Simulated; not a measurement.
## Lattice dynamics of SnCl2 monolayer (1T)

The cell of SnCl2 monolayer (1T) is at rest. What are its phonons? After the zone centre comes a 3×3×1 q mesh on a 9×9×1 k mesh.

Calculated with an electronic-structure code; DFT LDA, scalar-relativistic, plane waves, PAW.

### Step 1. The starting structure

The cell holds 3 atoms: 1 Sn and 2 Cl. Its edges and angles: a = 4.136 Å, b = 4.136 Å, c = 29.200 Å, α = 90.0°, β = 90.0°, γ = 120.0°. Vacuum lies along c.

### Step 2. Modes at Γ

The cell comes from relaxations at this level that are not shown. The zone centre comes first: it holds the modes that light can see, as far as symmetry allows. The response to a homogeneous field gives the Born charges and the dielectric tensor, and its change with displacement the Raman tensors.

input.yaml

```yaml
crystal:
  lattice:
    - [4.1358248817, 0.0, 0.0]
    - [-2.0679124409, 3.5817294132, 0.0]
    - [0.0, 0.0, 29.2]
  atoms:
    - { symbol: Sn, position: [0.0, 0.0, 0.3424657534] }
    - { symbol: Cl, position: [0.3333333333, 0.6666666667, 0.3934246581] }
    - { symbol: Cl, position: [0.6666666667, 0.3333333333, 0.2915068488] }
  periodic: [true, true, false]
kpoints:
  mp_grid: { grid: [9, 9, 1] }
hamiltonian:
  xc: lda
scf:
  occupations: { method: fixed }
output:
  eigenvalues: true
phonons:
  method: dfpt
  dielectric: true
  raman: true
```

Started as:

```sh
$ dft run input.yaml --threads 8 --pin off --max-ram 14336MiB --backend cpu --events-out ev --progress --plain --runs-dir out
```

Numbers of over 12 decimals in the logs are rounded to 6 here.

Log:

```text
Warning: phonons.dielectric: true without phonons.rigid_motions: the static dielectric tensor ε⁰ will be withheld (ε∞, Z* and the rows of modes are given); for a crystal or a slab, whose only rigid motions are the translations, set phonons.rigid_motions: translations
Warning: crystal.symmetry: narrowed to the stabiliser of the run's FFT grids — unitary ops 12 → 6. A phonons.method: dfpt run fills in the rows of the dynamical matrix that it does not solve by its symmetry operations, which is exact only for operations that map its FFT grids onto themselves: filled in by any other, the frequencies could depend on the order in which like atoms are typed, or, by more than the grids' own error, on where the crystal sits among the grids' points. Excluded: 6 operations. The run can therefore solve more perturbations, solve them on more k-points, or both, and cost more. [rest of the remark cut]
Engine: dft, x86_64-unknown-linux-gnu
Pseudopotentials: kind: paw
Pseudopotential: Sn, paw, valence charge 14, recommended cutoff 420 eV (normal), Sn.paw
Pseudopotential: Cl, paw, valence charge 7, recommended cutoff 420 eV (normal), Cl.paw
Functional definition: SPW92
  exchange = slater_x
  correlation = pw_c
Crystal: 3 atoms, lattice volume = 432.551 Å³
Basis set: ecut = 420 eV, 8305 PW (Γ), exchange–correlation on 60×60×400 points (8 copies of the dense FFT grid, shifted against one another)
Bands: 18, of which v1, the nominal top of the filled ones, is band 14 counted from 1 (13 counted from 0)
Symmetry: 12 space group operations
k-points: 25 of 81 (irreducible under 2 space group operations, time reversal used)
Non-local potential: Sn, projectors of the file, l = 0: 2, l = 1: 2, l = 2: 2, l = 3: 2
Non-local potential: Cl, projectors of the file, l = 0: 2, l = 1: 2, l = 2: 2
PAW form: soft (Blöchl's): semilocal exchange-correlation on the pseudo side does not see the compensation charge
PAW frozen core: Sn, regenerated for the run's functional, and the local potential with it (the file was generated under x = pbe(κ = 0.804, μ = 0.219515), c = pbe(β = 0.066725))
PAW frozen core: Cl, regenerated for the run's functional, and the local potential with it (the file was generated under x = pbe(κ = 0.804, μ = 0.219515), c = pbe(β = 0.066725))
PAW one-centre angular grid: Sn, 590 points (default); XC on 64 Gauss nodes
PAW one-centre angular grid: Cl, 110 points (default); XC on 64 Gauss nodes
Initial density: superposition of atomic densities (neutral atoms: chi_scale 0, normalization atom), corrected by the library's trained network
Initial wavefunctions: pseudopotential atomic-orbital guess
Functional: x = slater, c = lda
SCF iter   1: F=—  HF=-7970.285984 eV  |F-HF|=—  |Δ(HF+E_count)|=         —  Δρ=2.81e-3  dr2=4.45e-2  ethr=1.77e-3  ⟨swp⟩=6.1  Hψ=2520  notcnv=0  defer=40
preconditioner: auto → none  [insulator: Δε(μ)=2.010 eV  Ē_g=10.170 eV  n_scr=16 (ndim 8)  ℏωp=7.6 eV  f_vac=0.779  ε∞_Penn≈1.6]
SCF iter   2: F=—  HF=-7970.273503 eV  |F-HF|=—  |Δ(HF+E_count)|=   1.25e-2  Δρ=1.41e-3  dr2=8.63e-3  ethr=1.59e-4  ⟨swp⟩=3.9  Hψ=1104  notcnv=0  defer=49
SCF iter   3: F=—  HF=-7970.271120 eV  |F-HF|=—  |Δ(HF+E_count)|=   2.38e-3  Δρ=5.85e-4  dr2=1.02e-3  ethr=3.08e-5  ⟨swp⟩=3.7  Hψ=918  notcnv=0  defer=49
SCF iter   4: F=—  HF=-7970.270917 eV  |F-HF|=—  |Δ(HF+E_count)|=   2.03e-4  Δρ=1.85e-4  dr2=1.10e-4  ethr=3.63e-6  ⟨swp⟩=3.0  Hψ=881  notcnv=0  defer=48
SCF iter   5: F=—  HF=-7970.270906 eV  |F-HF|=—  |Δ(HF+E_count)|=   1.18e-5  Δρ=4.44e-5  dr2=3.89e-6  ethr=3.92e-7  ⟨swp⟩=2.8  Hψ=841  notcnv=0  defer=48
SCF iter   6: F=—  HF=-7970.270916 eV  |F-HF|=—  |Δ(HF+E_count)|=   1.08e-5  Δρ=7.65e-6  dr2=1.98e-7  ethr=1.39e-8  ⟨swp⟩=2.7  Hψ=945  notcnv=0  defer=46
SCF iter   7: F=—  HF=-7970.270892 eV  |F-HF|=—  |Δ(HF+E_count)|=   2.44e-5  Δρ=2.49e-6  dr2=2.50e-8  ethr=7.06e-10  ⟨swp⟩=2.4  Hψ=869  notcnv=0  defer=43
SCF iter   8: F=—  HF=-7970.270892 eV  |F-HF|=—  |Δ(HF+E_count)|=   7.14e-8  Δρ=2.65e-7  dr2=3.92e-10  ethr=8.91e-11  ⟨swp⟩=2.7  Hψ=909  notcnv=0  defer=41
SCF iter   9: F=-7970.270892 eV  HF=-7970.270892 eV  |F-HF|=4.09e-11  |Δ(HF+E_count)|=   1.13e-9  Δρ=3.29e-8  dr2=5.17e-12  ethr=1.00e-12  ⟨swp⟩=23.7  Hψ=4888  notcnv=0
SCF 1 converged in 9 iterations: F = -7970.270892 eV  dr2 = 5.17e-12
  greatest PAW one-centre occupation: 0.994 electrons in one spin orbital (limit 2), on the Sn atom at site 0 (counted from 0), in its partial waves of l = 2
NSCF: frozen V_eff on 2 k-points
DFPT response loops at Γ: preconditioner auto → none (the input reference at scf.mixing.eps_inf says where Resta's filter doesn't serve); β = 0.50; Broyden in place of MSR1
── the response to a field inside a basis, on 14×14×2 k-points: an SCF that follows is theirs, and a resumed run solves both again ──
Bands: 15, of which v1, the nominal top of the filled ones, is band 14 counted from 1 (13 counted from 0)
k-points: 105 of 392 (irreducible under 2 space group operations, time reversal used)
Initial density: handed on by an earlier stage of this run
Initial wavefunctions: pseudopotential atomic-orbital guess (no wavefunctions were taken with the density)
Eigensolver: Dense (105 Hₖ)
SCF iter   1: F=—  HF=-7970.267255 eV  |F-HF|=—  |Δ(HF+E_count)|=         —  Δρ=4.39e-5  dr2=1.65e-6  ethr=1.00e-1
preconditioner: auto → none  [insulator: Δε(μ)=2.140 eV  Ē_g=8.748 eV  n_scr=16 (ndim 8)  ℏωp=7.6 eV  f_vac=0.779  ε∞_Penn≈1.7]
SCF iter   2: F=—  HF=-7970.267256 eV  |F-HF|=—  |Δ(HF+E_count)|=   6.31e-7  Δρ=2.14e-5  dr2=4.10e-7  ethr=5.89e-9
SCF iter   3: F=—  HF=-7970.267256 eV  |F-HF|=—  |Δ(HF+E_count)|=   2.84e-7  Δρ=4.13e-6  dr2=1.70e-7  ethr=1.46e-9
SCF iter   4: F=—  HF=-7970.267256 eV  |F-HF|=—  |Δ(HF+E_count)|=   4.91e-8  Δρ=3.96e-7  dr2=5.06e-10  ethr=6.08e-10
SCF iter   5: F=-7970.267256 eV  HF=-7970.267256 eV  |F-HF|=1.73e-11  |Δ(HF+E_count)|=  2.18e-11  Δρ=1.14e-7  dr2=5.19e-11  ethr=1.81e-12
SCF 1 converged in 5 iterations: F = -7970.267256 eV  dr2 = 5.19e-11
DFPT response loops at Γ: mixed as the last ones told, above
DFPT response loops at Γ: mixed as the last ones told, above
SCF converged after 9 iterations
Free energy (F): -7970.270892 eV
Harris-Foulkes:  -7970.270892 eV  (|F-HF|=4.09e-11)
Internal energy: -7970.270892 eV  (E = F + TS)
E sigma→0 (E₀):  -7970.270892 eV
Fermi energy:    -6.711073 eV
--- Per-component energies (eV) ---
  E_band       = -490.688682
  E_kinetic    = 506.871518
  E_local      = -30042.790219  (includes V_loc(G=0)·N_el)
  E_nonlocal   = 31.634669
  E_hartree    = 14848.153368
  E_xc         = -591.186850
  E_vxc        = -341.329115  (∫ρ·V_xc dr)
  E_paw        = -5239.112813  (= ΣΔE_a)
  E_vpaw       = -341.382446  (= ΣTr[D̂ρ^β])
  E_aug_tail   = 0.000201  (compensation charges beyond the density's cutoff)
  E_ewald      = 12515.353352
  E_core_change = 0.805882  (= ΣΔE_core)
  E_smearing   = -0.000000  (= −TS)
  E_closure    = -0.000000  (closes the sum)
  Σ components = -7970.270892   (vs F -7970.270892, Δ=0.00e0)
--- Band table (eV; the first three rows and the last of 25) ---
  k-point 0: bands = [... 10 lower, -8.9254, -8.9254, -8.7814, -7.5433, -4.6120, -2.7187, -2.7187, -0.5107]
  k-point 1: bands = [... 10 lower, -9.0545, -8.8418, -8.7682, -7.3000, -4.2793, -2.9040, -2.5935, -0.2998]
  k-point 2: bands = [... 10 lower, -9.3357, -8.8097, -8.7584, -7.0273, -3.7965, -2.8148, -2.3136, -0.0204]
  k-point 24: bands = [... 10 lower, -9.5612, -9.0142, -8.6986, -6.8311, -2.8242, -2.7413, -1.9486, 0.4082]
--- Phonons (Γ-DFPT): 6 representative perturbations + reference, on 25 of 81 k-points (Σ response iterations 32) ---
  ASR residual: 5.550e-5 → 0.000e0 eV/Å²; symmetrization residual: 6.013e-5 eV/Å²
  The last average, over the group as it would stand without the narrowing to the FFT grids, took up to 1.202e-5 eV/Å² of the zone centre's force constants
  ASR residual per site (eV/Å²): 5.55e-5 2.69e-5 2.87e-5
  Γ frequencies (cm⁻¹): 0.00 0.00 0.00 70.86 70.86 152.99 152.99 176.92 211.89
  ε∞ (high-frequency dielectric tensor):
        1.799455     0.000000     0.000000
        0.000000     1.799455     0.000000
       -0.000000     0.000000     1.142368
  α∞ (the layer's polarisability for a field applied outside it; Å, Gaussian; ε∞ is over the cell's 29.200 Å):
        1.857663     0.000000     0.000000
        0.000000     1.857663     0.000000
       -0.000000     0.000000     0.330814
  ε⁰ (static dielectric tensor): not given — the deck does not say what the cell's rigid motions are, and on a molecule in a box or a wire the rigid rotations would enter the sum over the modes at Γ. For a crystal or a slab, whose only rigid motions are the translations, set phonons.rigid_motions: translations.
  Born effective charges Z* (e; rows j = field, columns β = displacement):
    site 0:
         4.20694    0.00000    0.00000
         0.00000    4.20694    0.00000
         0.00000    0.00000    0.48500
    site 1:
        -2.10347   -0.00000   -0.00000
        -0.00000   -2.10347   -0.00000
        -0.00000   -0.00000   -0.24250
    site 2:
        -2.10347   -0.00000   -0.00000
        -0.00000   -2.10347   -0.00000
        -0.00000   -0.00000   -0.24250
  Z* charge neutrality: 1.043e-3 e pre-enforcement
  solved inside a basis spanned on kpoints, on 14×14×2 k-points: ε∞ is read to err by 4.2e-3, Z* by 1.9e-2 e (field_mesh: kpoints solves on kpoints); Z* is corrected for what the basis lacks
  Raman tensors (in the event stream and the table raman_tensors.tsv): an entry may err by 1.9e-2 Å², one of the second-order susceptibility by 8.7e-20 pm/V (basis, points and sum rule); their sum over the sites missed zero by 5.921e-16 Å² ahead of its enforcement
  optical modes at Γ without the LO–TO term, one row a degenerate level:
      ω (cm⁻¹)  modes    IR ((D/Å)²/amu)  static Raman (Å⁴/amu)  depolarisation
         70.86      2            18.3972                 0.0000               —
        152.99      2             0.0000                18.9490           0.750
        176.92      1             0.0000                 2.0514           0.001
        211.89      1             0.1223                 0.0000               —
```

The job ended after 2.3 min (8 threads of Intel Xeon 6975P-C (Granite Rapids), shared host; peak memory 3.6 GiB; 17 min of CPU time).

Numbers from this step:

- gap on the k-mesh: 2.099 eV
- sum-rule residual before enforcement: 5.55e-5 eV/Å²
- miss of the charge sum rule: 0.001043 e
- estimated error of the dielectric tensor: 0.004195
- estimated error of the Born charges: 0.01917 e
- point group: -3m
- area per atom: 4.938 Å²
- highest optical mode at the zone centre (no LO-TO term): 211.9 cm⁻¹
- lowest optical zone-centre mode: 70.86 cm⁻¹
- largest Born charge (third of the trace): 2.966 e

Without the LO-TO term. Patterns of degenerate modes are one choice out of their space. Modes at Γ, with each element's share of the kinetic energy:

```
mode  frequency (cm⁻¹)  symmetry  Sn %  Cl %
   1               0.0  acoustic    63    37
   2               0.0  acoustic    63    37
   3               0.0  acoustic    63    37
   4              70.9        Eu    37    63
   5              70.9        Eu    37    63
   6             153.0        Eg     0   100
   7             153.0        Eg     0   100
   8             176.9       A1g     0   100
   9             211.9       A2u    37    63
```

Displacements in mode 5 (70.9 cm⁻¹), the largest set to 1:
```
Sn1  0.60  0.00  0.00
Cl2 -1.00  0.00  0.00
Cl3 -1.00  0.00  0.00
```

Displacements in mode 9 (211.9 cm⁻¹), the largest set to 1:
```
Sn1  0.00  0.00  0.60
Cl2  0.00  0.00 -1.00
Cl3  0.00  0.00 -1.00
```

High-frequency dielectric tensor, averaged over the cell of height 29.2 Å or as lengthened by the program, vacuum included. Tensor:

```
     x    y      z
x  1.8    0      0
y    0  1.8      0
z    0    0  1.142
```

Born charge (rows field, columns displacement) (e), principal values of the symmetric part by kind of site:

```
atom  atoms with these values    low  middle   high   mean
 Sn1                        1   0.48    4.21   4.21   2.97
 Cl2                        2  -2.10   -2.10  -0.24  -1.48
```

In full for Sn1:

```
4.21 0.00 0.00
0.00 4.21 0.00
0.00 0.00 0.48
```

Transverse modes. Infrared lines, with heights relative to the strongest:

```
position (cm⁻¹)  label  relative intensity
             71     Eu                 100
            153     Eg                 0.0
            177    A1g                 0.0
            212    A2u                 0.7
```

Activity x (w_L - w)^4 (n + 1)/w, 532 nm, 300 K. Lines of the Raman spectrum (strongest = 100):

```
position (cm⁻¹)  label  relative intensity
             71     Eu                 0.0
            153     Eg                 100
            177    A1g                 8.5
            212    A2u                 0.0
```

Before it was imposed, the acoustic sum rule was missed by 5.5e-5 eV/Å² and the charge sum rule by 0.0010 e. Small misses are needed for a sound result but don't prove that mesh and cutoff are converged. The lowest optical mode is real, 70.9 cm⁻¹.

(Part 1 of 2 ends here.)

[Logs are printed without paths, hosts, clocks, repeated set-up lines and the standing remarks that a program may print on its own settings, such as how far it seeks lower states.]

[Hosts, paths, dates, database ids (printed as entryN), source tags and the programs' standing remarks are cut or masked in the printed files.]
